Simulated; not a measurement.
## HfC (model cell, started as CsCl type), mode at q = (0, -0.5, -0.5) of 356.3i cm⁻¹, pattern of space group no. 129: energy from the parent against largest atomic shift, fitted and tested on a withheld row

System: HfC (model cell, started as CsCl type), mode at q = (0, -0.5, -0.5) of 356.3i cm⁻¹, pattern of space group no. 129, 2 Hf and 2 C in the cell. Cell as run: a = 2.869, b = 4.057, c = 4.057 Å, angles 90.0, 90.0, 90.0°, 4 atoms. From the study “What HfC (model cell, started as CsCl type) distorts into”.

Method: DFT PBEsol, scalar-relativistic, plane waves, PAW. Settings shared by all rows: cutoff 420 eV, Methfessel-Paxton occupations, smearing width 0.2 eV. Each path keeps the symmetry of its pattern, so a lower phase may lie along a pattern not tried. Spin-orbit coupling is left out, which can matter for the heavy elements here. The starting cell was built on a prototype and not taken from a measurement, so the phase need not exist.

Results; the value marked ? is withheld:

```
largest atomic shift (Å)  energy from the parent (meV/atom)
                       0                                0.0
                    0.04                               -2.4
                    0.08                              -10.2
                    0.14                              -31.8
                    0.22                              -70.4
                    0.32                                  ?
                    0.45                             -159.2
                     0.6                             -147.8
```

**Question.** Choose a law, fit it, and give the withheld energy from the parent (largest atomic shift = 0.32 Å).

**Law.** Measured from the parent, where it is zero, the energy is expanded in even powers of the amplitude, as for a mode whose two signs are alike. In symbols, E = c2 u² + c4 u⁴ + c6 u⁶, with energy from the parent in meV/atom.

**Fit.** Least squares on 6 rows gives c2 = -1725.15, c4 = 5903.38 and c6 = -6254.8.

```
largest atomic shift (Å)  computed      fit  computed − fit
                    0.04      -2.4    -2.75            0.35
                    0.08     -10.2   -10.80            0.60
                    0.14     -31.8   -31.59           -0.21
                    0.22     -70.4   -70.38           -0.02
                    0.45    -159.2  -159.21            0.01
                     0.6    -147.8  -147.80            0.00
```

The quadratic term is negative, so the parent is unstable along this mode; the fit's minimum lies at u = 0.48 Å, 161 meV/atom down.

**Prediction.** At largest atomic shift = 0.32 Å the law predicts -121.47 meV/atom. The computed value is -117.4 meV/atom, 4.07 above the prediction (3.4 % of it). The row lies between fitted rows, so this is an interpolation. The miss is 14 times the rms residual of the fit, 0.30.

So the prediction fails: the law follows the fitted rows but not this one.

Wall times in the study that this comes from, which may hold more runs than are used here (HfC, cutoff 420 eV), all on 4 threads of Arm Neoverse V2, shared host:

| run | level | atoms | k-mesh | q-mesh | runs | wall time |
| --- | --- | --- | --- | --- | --- | --- |
| SCF | PBEsol | 2 | 6×6×6 | – | 1 | 0.42 s |
| cell relaxation | PBEsol | 2 | 8×8×8 | – | 1 | 2.8 s |
| cell relaxation | PBEsol | 2 | 14×14×14 | – | 1 | 3.4 s |
| SCF | PBEsol | 2 | 14×14×14 | – | 1 | 14 s |
| cell relaxation | PBEsol | 2 | 16×16×16 | – | 1 | 4 s |
| SCF | PBEsol, spin-orbit | 2 | 16×16×16 | – | 1 | 6.2 s |
| DFPT phonons | PBEsol | 2 | 16×16×16 | – | 1 | 13 s |
| DFPT phonons | PBEsol | 2 | 16×16×16 | 4×4×4 | 1 | 6.9 min |
| SCF | PBEsol | 4 | 14×10×10 | – | 8 | 3.2 to 4.6 s each |

[Logs are printed without paths, hosts, clocks, repeated set-up lines and the standing remarks that a program may print on its own settings, such as how far it seeks lower states.]

[Hosts, paths, dates, database ids (printed as entryN), source tags and the programs' standing remarks are cut or masked in the printed files.]
